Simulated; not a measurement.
Computed results, one entry a study.

## Simulated STM of Ta(100)-c(2x2)-In, hollow site

The cell holds 11 atoms: 10 Ta and 1 In. Its edges and angles: a = 4.681 Å, b = 4.681 Å, c = 25.775 Å, α = 90.0°, β = 90.0°, γ = 90.0°. Vacuum lies along c.

```
Ta In
1.0
     4.68105    0.00000    0.00000
     0.00000    4.68105    0.00000
     0.00000    0.00000   25.77539
Ta In
10 1
Direct
  0.00000 0.00000 0.32977
  0.50000 0.50000 0.32977
  0.00000 0.50000 0.39398
  0.50000 0.00000 0.39398
  0.00000 0.00000 0.45817
  0.50000 0.50000 0.45817
  0.00000 0.50000 0.52275
  0.50000 0.00000 0.52425
  0.00000 0.00000 0.58302
  0.50000 0.50000 0.58302
  0.50000 0.00000 0.65370
```

| Property | Result |
| --- | --- |
| method | plane-wave DFT, PBE, built-in PAW; Tersoff-Hamann images (and 3 further levels or steps) |
| program | unnamed code |
| settings of one run | cutoff 420 eV, 14×14×1 k-mesh, Fermi-Dirac occupations, smearing width 0.05 eV, surface Ta(100)-c(2x2)-In, hollow site, biases (-0.2, -0.7, -1.5, 0.2, 0.7, 1.5) V, heights (3, 4.5) Å |
| cost | 6 runs, 16 min in all on 4 threads of Arm Neoverse N1, shared host (the runs of this entry) |
| notes | The program’s warnings: xc potential rough in thin density. The in-plane cell was held at the value typed in, not relaxed. Spin-orbit coupling is left out, which matters for the bands of elements this heavy. |
| work function | 4.35 eV |
| filled states, sample bias -0.2 V, setpoint the mean density at 3 Å | corrugation 0.88 Å, highest over In |
| filled states, sample bias -0.2 V, setpoint the mean density at 4.5 Å | corrugation 0.49 Å, highest over In |
| filled states, sample bias -0.7 V, setpoint the mean density at 3 Å | corrugation 0.97 Å, highest over In |
| filled states, sample bias -0.7 V, setpoint the mean density at 4.5 Å | corrugation 0.56 Å, highest over In |
| filled states, sample bias -1.5 V, setpoint the mean density at 3 Å | corrugation 0.97 Å, highest over In |
| filled states, sample bias -1.5 V, setpoint the mean density at 4.5 Å | corrugation 0.57 Å, highest over In |
| empty states, sample bias +0.2 V, setpoint the mean density at 3 Å | corrugation 1.0 Å, highest over In |
| empty states, sample bias +0.2 V, setpoint the mean density at 4.5 Å | corrugation 0.59 Å, highest over In |
| empty states, sample bias +0.7 V, setpoint the mean density at 3 Å | corrugation 1.2 Å, highest over In |
| empty states, sample bias +0.7 V, setpoint the mean density at 4.5 Å | corrugation 0.70 Å, highest over In |
| empty states, sample bias +1.5 V, setpoint the mean density at 3 Å | corrugation 1.5 Å, highest over In |
| empty states, sample bias +1.5 V, setpoint the mean density at 4.5 Å | corrugation 0.83 Å, highest over In |

The bright spots lie over In in the filled states and over In in the empty states, with corrugations from 0.49 to 1.5 Å. Between 3 and 5 Å the density falls as exp(−2κz) with κ from 1.12 to 1.23 Å⁻¹, so the current drops by a factor of 9.3 to 12 per ångström.

[Logs are printed without paths, hosts, clocks, repeated set-up lines and the standing remarks that a program may print on its own settings, such as how far it seeks lower states.]

[Hosts, paths, dates, database ids (printed as entryN), source tags and the programs' standing remarks are cut or masked in the printed files.]
